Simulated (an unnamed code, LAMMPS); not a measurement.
# Liquid HfO2 at 3173 K (129 atoms): from LDA to hybrid functionals, part 2 of 2

Aim: see how levels and forces of liquid HfO2 at 3173 K (129 atoms) change from semilocal to hybrid functionals, and at what cost.

unnamed code; Kohn-Sham DFT, PBE, PAW (set soft_2), plane waves.

The cell: 43 Hf and 86 O. The network of bonds at the start is that of the classical potential that made the cell. Sampling is at Γ alone, for a cell whose shortest periodic width is 12 Å. No spin–orbit coupling is included.

So far. Step 9 (Functional B3LYP): Forces differ from the reference by 178 meV/Å r.m.s., 13 % of their size; the pressure by -0.74 GPa and the gap by +1.3 eV. It took 2.7 min and 41 cycles; the reference's time can't be set against it, since the two runs asked for unlike analyses. Step 10 (Other settings): Forces differ from the reference by 8.7 meV/Å r.m.s., 0.62 % of their size. It took 15 s and 17 cycles; the reference's time can't be set against it, since the two runs asked for unlike analyses.

## (12) The reference in detail

With the settings judged, the reference run is read for its physics.

Neighbours are counted within 3.12 Å (O-Hf).

Length of the force by element and coordination:

```csv
element,coordination,atoms,mean length of the force (eV/Å),spread,least,most
Hf,all,43,2.55,1.09,0.416,4.53
Hf,5,3,2.68,0.755,1.62,3.24
Hf,6,22,2.54,1.16,0.416,4.29
Hf,7,16,2.5,1.10,0.846,4.53
Hf,8,2,2.99,0.246,2.74,3.23
O,all,86,1.98,1.04,0.562,6.03
O,2,7,2.27,1.00,0.854,3.78
O,3,55,1.94,1.12,0.562,6.03
O,4,24,1.99,0.808,0.590,3.64
```

Löwdin charges by element and coordination (they lack the spilled electrons, 0.037 e an atom on average):

```csv
element,coordination,atoms,mean charge (e),spread,least,most
Hf,all,43,1.46,0.0653,1.28,1.57
Hf,5,3,1.47,0.0562,1.41,1.54
Hf,6,22,1.44,0.0769,1.28,1.57
Hf,7,16,1.48,0.0431,1.38,1.55
Hf,8,2,1.45,0.0234,1.43,1.47
O,all,86,-0.674,0.04,-0.797,-0.591
O,2,7,-0.677,0.0431,-0.732,-0.591
O,3,55,-0.670,0.0408,-0.739,-0.599
O,4,24,-0.684,0.0352,-0.797,-0.614
```

States in the cell by windows of 1 eV, zero at the Fermi level; the larger projections on atomic orbitals stand beside the total:

```csv
from (eV),to (eV),total,O p,Hf d,Hf f
-14,-13,243.3,0.5,0.1,242.3
-13,-12,252.4,0.7,0.1,251.1
-12,-11,72.7,0.3,0.0,72.1
-11,-10,11.7,0.1,0.0,11.6
-10,-8,0.0,0.0,0.0,0.0
-8,-7,14.5,10.2,3.0,0.1
-7,-6,57.9,41.2,12.7,0.2
-6,-5,93.7,69.4,19.3,0.3
-5,-4,106.6,84.2,17.0,0.3
-4,-3,108.0,91.7,12.0,0.3
-3,-2,89.3,79.5,6.9,0.2
-2,-1,42.7,38.8,2.7,0.1
-1,0,3.4,3.1,0.2,0.0
0,1,4.2,0.6,2.9,0.0
1,2,42.9,5.4,33.1,0.0
2,3,77.2,9.6,59.7,0.0
3,4,93.1,12.8,68.4,0.0
4,5,86.0,14.1,58.3,0.0
```

The curve was stored every 0.100 eV, coarse against its broadening of 0.08 eV, so these counts are rough.

Between -26 and -14 eV lie 194 more states.

The stored curve holds about 1290 of the 1634 electrons; the rest, give or take the few that broadening carries across the Fermi level, lie in deeper levels below its range.

The levels nearest the highest filled one (over half full), pooled over k-points and spins:

```csv
level less the highest filled one (eV),occupation
-0.496,1.98
-0.460,1.98
-0.409,1.98
-0.231,1.95
-0.206,1.95
0,1.89
1.54,0.119
1.72,0.063
1.87,0.037
2.01,0.022
2.05,0.019
2.10,0.016
```

Electrostatic potential energy in the bc plane at fractional x = 0.312, with atoms of Hf and O within 0.2 Å of it. With pseudopotentials it is smooth inside the atoms' cores, unlike the true potential.

Ten even steps from '0' (-29 eV) to '9' (18 eV), each cell a mean:
```
76665687410146569999999999999999988
77776786100016899988778899999999998
88889987300036899875324689999999998
99999998754578999851000378999999999
99999998313799999850000378999999999
99999997101799999874223689999999999
99999999646888999998778899966899999
87799999998888899999999999987999888
75589988888878899999999999999999888
88888878886348999999988778899999888
99988777871006999999874213687789999
99998778885237899778850000462159999
99987889999887774004751000475479999
99720389999887774015875334789999999
99610279999888788789998778899999999
98876789998668899999999999999999999
99888888882005999999999999999999999
99988778883016888999999998878899999
99988888898777667899999986434689999
99999999999864235789999873000158999
99999999999864235789999873000058999
99999999999887667899999985211377558
89999999998887568999999988767783002
88888998876775127999999999889996214
```
Columns run along b (12.3 Å; values clipped at the 3rd and 97th percentile), rows up along c (12.3 Å). Atoms in or near the plane, at fractional coordinates: Hf at (0.68, 0.50), Hf at (0.79, 0.15), Hf at (0.60, 0.82), Hf at (0.29, 0.92), O at (0.32, 0.55), O at (0.26, 0.77), O at (0.94, 0.05), O at (0.50, 0.45), O at (0.33, 0.29), O at (0.12, 0.40).

Valence density in the bc plane at fractional x = 0.312, with atoms of Hf and O within 0.2 Å of it. It is the smooth field of the valence electrons, not physical close to the nuclei.

Ten steps, logarithmic in the rise over the least value, from '0' (0 e/Å³) to '9' (26 e/Å³), each cell a mean:
```
12234321367643432100000000000001221
11233322599962110000000000000000000
00111111478751000013453100000000000
00000001244310000026897410000000000
00000012555310000136997410000000000
00000013666310000113554100112100000
01100002343210000001111001233210000
23321000111100000000111000233210001
34421000011111000000111000011100001
12211000123442100000011110001100001
00000011135663100000014664223321000
00000100124542112332137997445542000
00123210001111124664236897334431000
01356521000001124664213453111110000
01366531000111112321100000000000000
01233310012332100000000000000000000
00011110125664100000000000000000000
00111211125663100000000000000011100
00122211012332211000000001344211000
00011110000013542100122114798621000
00000000000013543100122124899731110
10000000000012221000011012566423443
21000000000112432100000000111124665
21112110012224553100000000000013554
```
Columns run along b (12.3 Å), rows up along c (12.3 Å). Atoms in or near the plane, at fractional coordinates: Hf at (0.68, 0.50), Hf at (0.79, 0.15), Hf at (0.60, 0.82), Hf at (0.29, 0.92), O at (0.32, 0.55), O at (0.26, 0.77), O at (0.94, 0.05), O at (0.50, 0.45), O at (0.33, 0.29), O at (0.12, 0.40).

Mean Löwdin charges: Hf +1.46, O -0.67 e. The largest share in the top eV of filled states is O p (92 % of the projected weight), and in the lowest eV of empty states Hf d (77 % of the projected weight).

## (13) Local order

These statistics describe the geometry on which the runs were made.

Density 8.15 g/cm³, 14.29 Å³ an atom.

g(r), total and by pair (bins of 0.2 Å):

```csv
r (Å),total,O-O,O-Hf,Hf-Hf
1.70,0.03,0.00,0.06,0.00
1.90,0.72,0.00,1.61,0.00
2.10,2.04,0.00,4.58,0.00
2.30,1.50,0.18,3.21,0.00
2.50,0.82,1.05,0.78,0.00
2.70,0.88,1.59,0.38,0.00
2.90,1.14,2.20,0.30,0.19
3.10,0.99,1.83,0.23,0.66
3.30,0.91,1.15,0.45,1.80
3.50,0.95,1.22,0.39,2.13
3.70,0.80,0.64,0.73,1.73
3.90,0.97,0.78,0.90,2.02
4.10,1.18,0.95,1.27,1.65
4.30,1.03,0.90,1.22,0.81
4.50,0.98,0.73,1.29,0.74
4.70,0.96,0.58,1.41,0.61
4.90,1.08,0.90,1.32,0.83
5.10,1.04,1.00,1.19,0.64
5.30,1.02,1.26,0.87,0.73
5.50,1.08,1.21,1.02,0.87
5.70,0.98,1.17,0.79,0.97
5.90,0.94,1.06,0.80,1.00
```

Bonds by pair of elements; cutoffs follow the first minimum of g(r), held within bounds set by covalent radii, and pairs that aren't listed don't count as bonded:

```csv
pair A-B,cutoff (Å),bonds,mean length (Å),spread (Å),shortest (Å),B about A,A about B
O-Hf,3.12,275,2.26,0.269,1.80,3.20,6.39
```

How many atoms have how many bonded neighbours:

```csv
element,mean,2,3,4,5,6,7,8
Hf,6.39,0,0,0,3,22,16,2
O,3.20,7,55,24,0,0,0,0
```

For some of the pairs, g(r) has its first main peak near 2.8 Å (O-O) and 2.1 Å (O-Hf). By these cutoffs 51 % of Hf atoms have 6 and 64 % of O atoms have 3 bonded neighbours.

A closer look about O107, which has 2 bonded neighbours where the commonest count for O is 3: 12 atoms, nearest first, numbered in the order of the input, with positions taken from that point.

```csv
atom,x,y,z,distance (Å),bonds,Löwdin charge (e),Fx,Fy,Fz (eV/Å)
O107,0.00,0.00,0.00,0.00,2,-0.73,1.93,-2.67,-0.52
Hf36,-0.88,0.65,-1.69,2.02,6,1.36,1.47,-1.08,0.70
Hf27,1.94,-1.15,-0.63,2.34,6,1.57,2.03,0.73,-1.75
O46,-2.05,1.55,0.12,2.57,4,-0.70,-2.14,0.28,1.01
O96,1.14,1.29,-2.04,2.67,4,-0.69,-2.79,0.31,-0.95
O99,-0.01,0.36,2.78,2.81,3,-0.66,-0.69,-0.08,0.04
O61,-2.42,-0.85,-1.17,2.82,3,-0.69,-1.59,0.75,0.36
O124,0.59,-2.60,-1.52,3.07,3,-0.65,-1.11,0.65,1.22
O52,-2.52,-0.41,1.98,3.23,4,-0.65,0.36,2.48,0.57
Hf11,-1.60,-2.67,-1.00,3.27,5,1.46,-0.07,1.43,0.75
Hf34,-1.14,-1.76,2.66,3.39,6,1.53,2.42,0.94,1.27
Hf35,-1.75,1.64,2.41,3.40,6,1.55,0.66,0.62,-0.87
```

The column of bonds counts only the pairs O-Hf within 3.12 Å; other neighbours, such as metal atoms beside each other in a compound, aren't counted, and periodic images can show an atom twice.

## (14) Summary of results

```json
{"free energy per atom": "-5619.9990 eV/atom", "pressure": "-9.357 GPa", "r.m.s. force component": "1.403 eV/Å", "gap (highest filled to lowest empty level)": "1.536 eV", "wall time of the 8 DFT runs": "8.2 min"}
```

In words: In order of size, the gap is 1.48 eV (LDA), 1.50 eV (PBEsol), 1.54 eV (PBE), 1.76 eV (r2SCAN), 2.51 eV (HSE06), 2.82 eV (B3LYP) and 3.22 eV (PBE0). Among the changes of functional, dispersion, potentials or spin set against this reference that can be judged, functional PBE0 moves the forces most, by 205 meV/Å r.m.s. (15 %). Left aside here: crystal.symmetry.detect = false, hamiltonian.pseudopotentials.kind = "nc" and scf.algorithm = "density_mixing" (8.7 meV/Å). The gap changes by +0.97 eV with HSE06.

The highest filled and lowest empty levels lie 1.54 eV apart (at Γ alone), but 5 levels are partly filled, by over 2 %, under the smearing. By these cutoffs 51 % of Hf atoms have 6 and 64 % of O atoms have 3 bonded neighbours.

**Limits.** The force components of 1.4 eV/Å r.m.s. hold both thermal displacement and the mismatch between the potential that made the cell and DFT. The stress is far from hydrostatic: its diagonal is -11.5, -8.0, -8.6 GPa, compression counted positive. The pressure of -9.4 GPa is that of one thermal frame, in which the classical model's bond lengths enter as well as the volume, without the kinetic term.

Against the measurements quoted at the start:

```csv
quantity,measured,this cell,difference,method of the measurement
nearest Hf–O distance,2.05 Å,2.08 Å,+1.5 %,X-ray diffraction
nearest Hf–Hf distance,3.67 Å,3.47 Å,-5.4 %,X-ray diffraction
number of O about Hf,7,6.39,-8.6 %,"X-ray diffraction, two-Gaussian fit to T_X(r)"
```

The cell differs from the measured distances by up to 5.4 % and neighbour counts by up to 8.6 %. Distances of this cell are positions of the first main peak of g(r), or bond means where the peak is narrow; means over all bonds within a cutoff lie farther out for broad shells. The network comes from the model that made the cell; DFT did not move the atoms, so distances and counts test that model. Our coordination numbers hang on a cutoff, and experiments count neighbours in their own ways.

Measured cost of this study's runs, whether or not they are used above (HfO2, 129 atoms), on shared hosts:

| program | run | level | k-mesh | cutoff | hardware | wall time |
| --- | --- | --- | --- | --- | --- | --- |
| unnamed code | SCF and DOS | PBE | 1×1×1 | 420 eV | 1 × NVIDIA H100 80GB HBM3 with 6 threads of AMD EPYC 7R13 (Zen 3) | 6.2 s |
| unnamed code | SCF and DOS | HSE06 | 1×1×1 | 420 eV | 1 × NVIDIA H100 80GB HBM3 with 6 threads of AMD EPYC 7R13 (Zen 3) | 2.4 min |
| unnamed code | SCF and DOS | r2SCAN | 1×1×1 | 500 eV | 1 × NVIDIA H100 80GB HBM3 with 6 threads of AMD EPYC 7R13 (Zen 3) | 7.1 s |
| unnamed code | SCF and DOS | LDA | 1×1×1 | 420 eV | 1 × NVIDIA H100 80GB HBM3 with 6 threads of AMD EPYC 7R13 (Zen 3) | 5.2 s |
| unnamed code | SCF and DOS | PBE0 | 1×1×1 | 420 eV | 1 × NVIDIA H100 80GB HBM3 with 6 threads of AMD EPYC 7R13 (Zen 3) | 2.5 min |
| unnamed code | SCF and DOS | PBEsol | 1×1×1 | 420 eV | 1 × NVIDIA H100 80GB HBM3 with 6 threads of AMD EPYC 7R13 (Zen 3) | 7 s |
| unnamed code | SCF and DOS | B3LYP | 1×1×1 | 420 eV | 1 × NVIDIA H100 80GB HBM3 with 6 threads of AMD EPYC 7R13 (Zen 3) | 2.7 min |
| unnamed code | SCF and DOS | PBE | 1×1×1 | 1240 eV | 1 × NVIDIA H100 80GB HBM3 with 6 threads of AMD EPYC 7R13 (Zen 3) | 15 s |

[Logs are printed without paths, hosts, clocks, repeated set-up lines and the standing remarks that a program may print on its own settings, such as how far it seeks lower states.]

[Hosts, paths, dates, database ids (printed as entryN), source tags and the programs' standing remarks are cut or masked in the printed files.]
